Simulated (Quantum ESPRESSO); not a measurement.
# The valence band of H5C3 as photoemission sees it, part 6 of 15

Aim: the valence spectrum of H5C3 from He I to hard X-rays, and which orbitals make each feature.

Quantum ESPRESSO 7.5; DFT, LDA, plane waves, ultrasoft GBRV pseudopotentials, scalar-relativistic (the session's first sound run).

So far. Step 5 (The base run: bands): At this level the gap is 4.29 eV on the path. Step 5 (The base run: bands): The path shows an indirect gap of 4.29 eV (valence top at X, conduction bottom at Γ). The least direct gap is 4.45 eV.

## Step 6: With PBEsol: self-consistent run

This step: DFT, PBEsol, plane waves, ultrasoft GBRV pseudopotentials, scalar-relativistic (Quantum ESPRESSO 7.5).

The run is repeated with PBEsol on the same cell, to see how much the levels hang on the functional.

scf.in reads:

```
&control
  calculation = 'scf'
  prefix = 'pes'
  outdir = './tmp'
  pseudo_dir = './pp'
  tprnfor = .true.
  tstress = .true.
/
&system
  ibrav = 0
  nat = 32
  ntyp = 2
  ecutwfc = 40.0
  ecutrho = 200.0
  occupations = 'smearing'
  nbnd = 74
  smearing = 'fd'
  degauss = 0.00367
/
&electrons
  conv_thr = 1.9e-07
  mixing_beta = 0.5
  electron_maxstep = 120
/
ATOMIC_SPECIES
C 12.0110 c_pbesol_v1.2.uspp.F.UPF
H 1.0080 h_pbesol_v1.4.uspp.F.UPF
CELL_PARAMETERS angstrom
 6.338450000 0.000000000 0.000000000
 3.038824015 5.628896065 0.000000000
 2.452150157 0.255178670 7.080709641
ATOMIC_POSITIONS crystal
C 0.571000000 0.585800000 0.753600000
C 0.429000000 0.414200000 0.246400000
C 0.489800000 0.834800000 0.798000000
C 0.510200000 0.165200000 0.202000000
C 0.687900000 0.914600000 0.684800000
C 0.312100000 0.085400000 0.315200000
C 0.931200000 0.763900000 0.736400000
C 0.068800000 0.236100000 0.263600000
C 0.992300000 0.505800000 0.759200000
C 0.007700000 0.494200000 0.240800000
C 0.830400000 0.425300000 0.765900000
C 0.169600000 0.574700000 0.234100000
H 0.557100000 0.576300000 0.611600000
H 0.442900000 0.423700000 0.388400000
H 0.442800000 0.516100000 0.851800000
H 0.557200000 0.483900000 0.148200000
H 0.311600000 0.956400000 0.770500000
H 0.688400000 0.043600000 0.229500000
H 0.459100000 0.849200000 0.951800000
H 0.540900000 0.150800000 0.048200000
H 0.720200000 0.898400000 0.531800000
H 0.279800000 0.101600000 0.468200000
H 0.623800000 0.105600000 0.701500000
H 0.376200000 0.894400000 0.298500000
H 0.088500000 0.787000000 0.626700000
H 0.911500000 0.213000000 0.373300000
H 0.928500000 0.824400000 0.868000000
H 0.071500000 0.175600000 0.132000000
H 0.183000000 0.377600000 0.771400000
H 0.817000000 0.622400000 0.228600000
H 0.893600000 0.234800000 0.780200000
H 0.106400000 0.765200000 0.219800000
K_POINTS automatic
6 6 4 0 0 0
```

The run is started by

```
$ OMP_NUM_THREADS=1 mpirun -n 4 pw.x -nk 4 -in scf.in > scf.out
```

What it wrote:

```text
[banner, memory and clock lines left out]
Program PWSCF v.7.5 starts

          URL

     Message from routine setup:
     using ibrav=0 with symmetry is DISCOURAGED, use correct ibrav instead

     G-vector sticks info

     bravais-lattice index     =            0
     lattice parameter (alat)  =      11.9779  a.u.
     unit-cell volume          =    1704.8245 (a.u.)^3
     number of atoms/cell      =           32
     number of atomic types    =            2
     number of electrons       =        68.00
     number of Kohn-Sham states=           74
     kinetic-energy cutoff     =      40.0000  Ry
     charge density cutoff     =     200.0000  Ry
     scf convergence threshold =      1.9E-07
     mixing beta               =       0.5000
     number of iterations used =            8  plain     mixing
     Exchange-correlation= SLA  PW   PSX  PSC
                           (   1   4  10   8   0   0   0)

     celldm(1)=  11.977935  celldm(2)=   0.000000  celldm(3)=   0.000000
     celldm(4)=   0.000000  celldm(5)=   0.000000  celldm(6)=   0.000000

     crystal axes: (cart. coord. in units of alat)
               a(1) = (   1.000000   0.000000   0.000000 )
               a(2) = (   0.479427   0.888056   0.000000 )
               a(3) = (   0.386869   0.040259   1.117104 )

     reciprocal axes: (cart. coord. in units 2 pi/alat)
               b(1) = (  1.000000 -0.539861 -0.326858 )
               b(2) = (  0.000000  1.126056 -0.040581 )
               b(3) = (  0.000000  0.000000  0.895172 )

     PseudoPot. # 1 for C  read from file:
     ./pp/c_pbesol_v1.2.uspp.F.UPF
     Pseudo is Ultrasoft + core correction, Zval =  4.0
     Generated by new atomic code, or converted to UPF format
     Using radial grid of  721 points,  4 beta functions with:
                l(1) =   0
                l(2) =   0
                l(3) =   1
                l(4) =   1
     Q(r) pseudized with  8 coefficients,  rinner =    1.100   1.100   1.100

     PseudoPot. # 2 for H  read from file:
     ./pp/h_pbesol_v1.4.uspp.F.UPF
     Pseudo is Ultrasoft, Zval =  1.0
     Generated by new atomic code, or converted to UPF format
     Using radial grid of  615 points,  2 beta functions with:
                l(1) =   0
                l(2) =   0
     Q(r) pseudized with  8 coefficients,  rinner =    0.700

     atomic species   valence    mass     pseudopotential
     C                 4.00    12.01100     C ( 1.00)
     H                 1.00     1.00800     H ( 1.00)

      2 Sym. Ops., with inversion, found

   Cartesian axes

     site n.     atom                  positions (alat units)
         1        C      tau(   1) = (   1.1433929   0.5505620   0.8418498  )
         2        C      tau(   2) = (   0.7229032   0.3777524   0.2752545  )
         3        C      tau(   3) = (   1.1987472   0.7734754   0.8914492  )
         4        C      tau(   4) = (   0.6675489   0.1548391   0.2256551  )
         5        C      tau(   5) = (   1.3913119   0.8397849   0.7649930  )
         6        C      tau(   6) = (   0.4749842   0.0885295   0.3521113  )
         7        C      tau(   7) = (   1.5823247   0.7080323   0.8226356  )
         8        C      tau(   8) = (   0.2839714   0.2202822   0.2944687  )
         9        C      tau(   9) = (   1.5285052   0.4797430   0.8481056  )
        10        C      tau(  10) = (   0.3377909   0.4485714   0.2689987  )
        11        C      tau(  11) = (   1.3306033   0.4085243   0.8555902  )
        12        C      tau(  12) = (   0.5356927   0.5197902   0.2615141  )
        13        H      tau(  13) = (   1.0700029   0.5364088   0.6832210  )
        14        H      tau(  14) = (   0.7962932   0.3919057   0.4338833  )
        15        H      tau(  15) = (   1.0197673   0.4926180   0.9515494  )
        16        H      tau(  16) = (   0.8465287   0.4356965   0.1655549  )
        17        H      tau(  17) = (   1.0682066   0.8803558   0.8607288  )
        18        H      tau(  18) = (   0.7980895   0.0479586   0.2563754  )
        19        H      tau(  19) = (   1.2344514   0.7924552   1.0632599  )
        20        H      tau(  20) = (   0.6318447   0.1358593   0.0538444  )
        21        H      tau(  21) = (   1.3566542   0.8192388   0.5940761  )
        22        H      tau(  22) = (   0.5096419   0.1090756   0.5230282  )
        23        H      tau(  23) = (   0.9458161   0.1220203   0.7836487  )
        24        H      tau(  24) = (   0.9204799   0.8062942   0.3334556  )
        25        H      tau(  25) = (   0.7082599   0.7241300   0.7000893  )
        26        H      tau(  26) = (   1.1580362   0.2041845   0.4170150  )
        27        H      tau(  27) = (   1.6595420   0.7670577   0.9696465  )
        28        H      tau(  28) = (   0.2067541   0.1612567   0.1474578  )
        29        H      tau(  29) = (   0.6624624   0.3663855   0.8617342  )
        30        H      tau(  30) = (   1.2038336   0.5619290   0.2553700  )
        31        H      tau(  31) = (   1.3080047   0.2399254   0.8715648  )
        32        H      tau(  32) = (   0.5582914   0.6883890   0.2455395  )

     number of k points=    76  Fermi-Dirac smearing, width (Ry)=  0.0037
                       cart. coord. in units 2pi/alat
        k(    1) = (   0.0000000   0.0000000   0.0000000), wk =   0.0138889
        k(    2) = (   0.0000000   0.0000000   0.2237929), wk =   0.0277778
        k(    3) = (   0.0000000   0.0000000  -0.4475858), wk =   0.0138889
        k(    4) = (   0.0000000   0.1876759  -0.0067636), wk =   0.0277778
        k(    5) = (   0.0000000   0.1876759   0.2170293), wk =   0.0277778
        k(    6) = (   0.0000000   0.1876759  -0.4543494), wk =   0.0277778
        k(    7) = (   0.0000000   0.1876759  -0.2305565), wk =   0.0277778
        k(    8) = (   0.0000000   0.3753519  -0.0135271), wk =   0.0277778
        k(    9) = (   0.0000000   0.3753519   0.2102657), wk =   0.0277778
        k(   10) = (   0.0000000   0.3753519  -0.4611129), wk =   0.0277778
        k(   11) = (   0.0000000   0.3753519  -0.2373200), wk =   0.0277778
        k(   12) = (   0.0000000  -0.5630278   0.0202907), wk =   0.0138889
        k(   13) = (   0.0000000  -0.5630278   0.2440836), wk =   0.0277778
        k(   14) = (   0.0000000  -0.5630278  -0.4272951), wk =   0.0138889
        k(   15) = (   0.1666667  -0.0899769  -0.0544764), wk =   0.0277778
        k(   16) = (   0.1666667  -0.0899769   0.1693165), wk =   0.0277778
[...]
k(   69) = (  -0.5000000   0.4576067  -0.0671273), wk =   0.0277778
[...]
k = 0.1667-0.4653-0.0409 (  7286 PWs)   bands (ev):

[...]
k = 0.1667-0.4653 0.1828 (  7288 PWs)   bands (ev):

[...]
k = 0.1667-0.4653-0.4885 (  7268 PWs)   bands (ev):

[...]
k = 0.1667-0.4653-0.2647 (  7266 PWs)   bands (ev):

[...]
k = 0.1667-0.2777-0.0477 (  7274 PWs)   bands (ev):

[...]
k = 0.1667-0.2777 0.1761 (  7280 PWs)   bands (ev):

[...]
k = 0.1667-0.2777-0.4953 (  7262 PWs)   bands (ev):

[...]
k = 0.1667-0.2777-0.2715 (  7265 PWs)   bands (ev):

[...]
k = 0.3333-0.1800-0.1090 (  7268 PWs)   bands (ev):

[...]
k = 0.3333-0.1800 0.1148 (  7287 PWs)   bands (ev):

[...]
k = 0.3333-0.1800-0.5565 (  7291 PWs)   bands (ev):

[...]
k = 0.3333-0.1800-0.3327 (  7285 PWs)   bands (ev):

[...]
k = 0.3333 0.0077-0.1157 (  7279 PWs)   bands (ev):

[...]
k = 0.3333 0.0077 0.1081 (  7290 PWs)   bands (ev):

[...]
k = 0.3333 0.0077-0.5633 (  7304 PWs)   bands (ev):

[...]
k = 0.3333 0.0077-0.3395 (  7289 PWs)   bands (ev):

[...]
k = 0.3333 0.1954-0.1225 (  7291 PWs)   bands (ev):

[...]
k = 0.3333 0.1954 0.1013 (  7287 PWs)   bands (ev):

[...]
k = 0.3333 0.1954-0.5701 (  7309 PWs)   bands (ev):

[...]
k = 0.3333 0.1954-0.3463 (  7285 PWs)   bands (ev):

[...]
k = 0.3333-0.7430-0.0887 (  7296 PWs)   bands (ev):

[...]
k = 0.3333-0.7430 0.1351 (  7283 PWs)   bands (ev):

[...]
k = 0.3333-0.7430-0.5362 (  7292 PWs)   bands (ev):

[...]
k = 0.3333-0.7430-0.3125 (  7304 PWs)   bands (ev):

[...]
k = 0.3333-0.5553-0.0954 (  7286 PWs)   bands (ev):

[...]
k = 0.3333-0.5553 0.1284 (  7279 PWs)   bands (ev):

[...]
k = 0.3333-0.5553-0.5430 (  7289 PWs)   bands (ev):

[...]
k = 0.3333-0.5553-0.3192 (  7301 PWs)   bands (ev):

[...]
k = 0.3333-0.3676-0.1022 (  7268 PWs)   bands (ev):

[...]
k = 0.3333-0.3676 0.1216 (  7291 PWs)   bands (ev):

[...]
k = 0.3333-0.3676-0.5498 (  7282 PWs)   bands (ev):

[...]
k = 0.3333-0.3676-0.3260 (  7261 PWs)   bands (ev):

[...]
k =-0.5000 0.2699 0.1634 (  7280 PWs)   bands (ev):

[...]
k =-0.5000 0.2699 0.3872 (  7281 PWs)   bands (ev):

[...]
k =-0.5000 0.2699-0.2842 (  7298 PWs)   bands (ev):

[...]
k =-0.5000 0.4576 0.1567 (  7287 PWs)   bands (ev):

[...]
k =-0.5000 0.4576 0.3805 (  7281 PWs)   bands (ev):

[...]
k =-0.5000 0.4576-0.2909 (  7287 PWs)   bands (ev):

[...]
k =-0.5000 0.4576-0.0671 (  7287 PWs)   bands (ev):

[...]
14.9028  15.0711

          k =-0.5000 0.6453 0.1499 (  7289 PWs)   bands (ev):

[...]
15.1470  15.3250

          k =-0.5000 0.6453 0.3737 (  7291 PWs)   bands (ev):

[...]
15.0452  15.0645

          k =-0.5000 0.6453-0.2977 (  7305 PWs)   bands (ev):

[...]
14.9770  15.0628

          k =-0.5000 0.6453-0.0739 (  7290 PWs)   bands (ev):

[...]
14.8994  15.1346

          k =-0.5000-0.2931 0.1837 (  7298 PWs)   bands (ev):

[...]
15.0897  15.3439

          k =-0.5000-0.2931 0.4075 (  7297 PWs)   bands (ev):

[...]
15.1702  15.2705

          k =-0.5000-0.2931-0.2639 (  7312 PWs)   bands (ev):

[...]
-8.8207  -8.6885  -6.6623  -6.5337  -6.3626  -6.3041  -5.0785  -4.8822
    -4.7522  -4.6661  -4.2464  -4.1685  -3.8576  -3.7359  -3.5250  -3.4556
    -3.3487  -3.0500  -2.1228  -1.9452  -1.8024  -1.6943  -1.3918  -1.3286
    -0.0619   0.0004   5.0790   5.3061   5.8531   6.1308   6.7083   6.9231
     7.3557   7.5504   8.1632   8.4934   8.6231   8.7021   9.1100   9.1446
     9.5680   9.8199   9.8378  10.2282  10.3426  10.6395  10.9963  11.0702
    11.3277  12.0571  12.2555  12.4834  12.4989  12.6101  12.8523  12.9900
    13.2855  13.3986  13.7824  13.9448  14.0163  14.2692  14.7588  14.8676
    15.0539  15.3209

     the Fermi energy is     2.4755 ev

!    total energy              =    -160.89157336 Ry
     estimated scf accuracy    <       0.00000008 Ry
     smearing contrib. (-TS)   =       0.00000000 Ry
     internal energy E=F+TS    =    -160.89157336 Ry

     The total energy is F=E-TS. E is the sum of the following terms:
     one-electron contribution =    -110.86784305 Ry
     hartree contribution      =      77.13603722 Ry
     xc contribution           =     -57.19974166 Ry
     ewald contribution        =     -69.96002587 Ry

     convergence has been achieved in   8 iterations

     Forces acting on atoms (cartesian axes, Ry/au):

     atom    1 type  1   force =    -0.01652873   -0.03553938    0.00875876
     atom    2 type  1   force =     0.01652873    0.03553938   -0.00875876
     atom    3 type  1   force =     0.02877182    0.02163319    0.01426746
     atom    4 type  1   force =    -0.02877182   -0.02163319   -0.01426746
     atom    5 type  1   force =     0.00013234    0.00875223   -0.01060248
     atom    6 type  1   force =    -0.00013234   -0.00875223    0.01060248
     atom    7 type  1   force =     0.01868332   -0.00381546   -0.00510028
     atom    8 type  1   force =    -0.01868332    0.00381546    0.00510028
     atom    9 type  1   force =     0.02343380   -0.00019545    0.00451412
     atom   10 type  1   force =    -0.02343380    0.00019545   -0.00451412
     atom   11 type  1   force =     0.00632968    0.01432471   -0.00627111
     atom   12 type  1   force =    -0.00632968   -0.01432471    0.00627111
     atom   13 type  2   force =     0.00067437    0.00274926   -0.00464109
     atom   14 type  2   force =    -0.00067437   -0.00274926    0.00464109
     atom   15 type  2   force =    -0.00235581    0.00010522    0.00215811
     atom   16 type  2   force =     0.00235581   -0.00010522   -0.00215811
[...]
atom   25 type  2   force =    -0.00710891   -0.00010661    0.00375738
     atom   26 type  2   force =     0.00710891    0.00010661   -0.00375738
     atom   27 type  2   force =    -0.00453759   -0.00249134   -0.00103823
     atom   28 type  2   force =     0.00453759    0.00249134    0.00103823
     atom   29 type  2   force =    -0.01338047    0.01140479   -0.00002032
     atom   30 type  2   force =     0.01338047   -0.01140479    0.00002032
     atom   31 type  2   force =    -0.01132535   -0.02382950    0.00141043
     atom   32 type  2   force =     0.01132535    0.02382950   -0.00141043

     Total force =     0.114928     Total SCF correction =     0.000307

     Computing stress (Cartesian axis) and pressure

          total   stress  (Ry/bohr**3)                   (kbar)     P=       14.21
   0.00010970   0.00004411   0.00000193           16.14        6.49        0.28
   0.00004411   0.00018302  -0.00001433            6.49       26.92       -2.11
   0.00000193  -0.00001433  -0.00000292            0.28       -2.11       -0.43

     XML data file, charge density, pseudopotentials, collected wavefunctions

                                        0.00s GPU  (     870 calls)
```

It took 3.7 min on 4 MPI ranks of Arm Neoverse V1, shared host; 15 min of CPU time.

Numbers from this step:

* free energy: -2189.0414 eV
* Fermi energy: 2.475 eV
* pressure: 1.421 GPa
* gap on the k-mesh: 4.448 eV

At this level the gap is 4.45 eV on the k-mesh of the self-consistent run, which can miss the band edges.

(Continued in part 7 of 15.)

[Logs are printed without paths, hosts, clocks, repeated set-up lines and the standing remarks that a program may print on its own settings, such as how far it seeks lower states.]

[Hosts, paths, dates, database ids (printed as entryN), source tags and the programs' standing remarks are cut or masked in the printed files.]

[Maps of the electrostatic potential energy from the unnamed code leave out the sawtooth potential of an applied field or a dipole correction, so their vacuum need not be flat; work functions include it.]

[Peak lists hold at most the 14 tallest peaks of each spectrum; further lines can be left out.]
